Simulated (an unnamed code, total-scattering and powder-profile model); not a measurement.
## Reading a pair distribution function

The sample is crystalline BeGeBi2. Simulated PDF in the usual small-box form: Gaussian pair peaks weighted by bi bj/⟨b⟩² (atomic numbers for X-rays), the baseline −4πρ₀r, resolution damping and a Fourier cut at Qmax. Settings: X-ray weights (bi = Z), Uiso Bi 0.0037, Ge 0.0041, Be 0.0066 Å², Qmax 18 Å⁻¹, Qdamp 0.045 Å⁻¹, Qbroad 0.01 Å⁻¹, δ₂ 2.5 Å², r up to 10.0 Å.

r in Å, G in Å⁻²: 1.00 -0.3, 1.20 -0.6, 1.40 -0.6, 1.60 -0.6, 1.80 -0.9, 2.00 -0.7, 2.20 -1.2, 2.40 -0.7, 2.60 -0.4, 2.80 2.0, 3.00 -1.2, 3.20 -1.3, 3.40 -1.5, 3.60 -1.6, 3.80 -1.5, 4.00 1.5, 4.20 4.0, 4.40 2.0, 4.60 3.8, 4.80 -0.8, 5.00 1.5, 5.20 -0.2, 5.40 -2.1, 5.60 -2.3, 5.80 -2.7, 6.00 0.0, 6.20 1.7, 6.40 -1.9, 6.60 -0.5, 6.80 -1.1, 7.00 -2.4, 7.20 -0.3, 7.40 3.3, 7.60 6.7, 7.80 -0.4, 8.00 0.4, 8.20 -1.5, 8.40 -2.3, 8.60 0.5, 8.80 0.1, 9.00 0.5, 9.20 -0.3, 9.40 -0.5, 9.60 -0.6, 9.80 2.7, 10.00 -0.3

Q: Which pairs make the first peaks, at what distances and how many?

| maximum (Å) | G (Å⁻²) | heaviest pairs near it |
| --- | --- | --- |
| 2.78 | 2.0 | Bi–Ge 2.787 Å, 2 per Bi on average |
| 4.15 | 4.4 | Bi–Bi 4.025 to 4.203 Å, 6 per Bi on average |

Weights bi bj/⟨b⟩² an atom pair: Bi–Bi 2.70, Bi–Ge 1.04, Bi–Be 0.13, Ge–Ge 0.40, Ge–Be 0.05, Be–Be 0.01.

Further pairs under 3.3 Å, not among the heaviest above: Bi–Be 2.538 Å, 2 per Bi.

Below the shortest distance G follows −4πρ₀r with ρ₀ = 0.0346 Å⁻³, a slope of -0.435 Å⁻³. The cut at Qmax adds ripples of period 2π/Qmax = 0.35 Å.

The structure:

Space group I-42d (no. 122), a = 6.1105 Å, c = 12.3716 Å.

```csv
site,atom,x,y,z
8d,Bi,0.2856,3/4,1/8
4a,Ge,0,1/2,1/4
4b,Be,1/2,0,1/4
```

The structure is made up (other elements in a known structure type) and was relaxed with DFT (PBE) in that symmetry; it need not be stable.

Run time: 48 s on 4 threads of Arm Neoverse V1, shared host (unnamed code, cell relaxation, PBE, BeGeBi2, 8 atoms, k-mesh 6×6×6, cutoff 420 eV).

[Logs are printed without paths, hosts, clocks, repeated set-up lines and the standing remarks that a program may print on its own settings, such as how far it seeks lower states.]

[A formula made up here can match a known compound.]
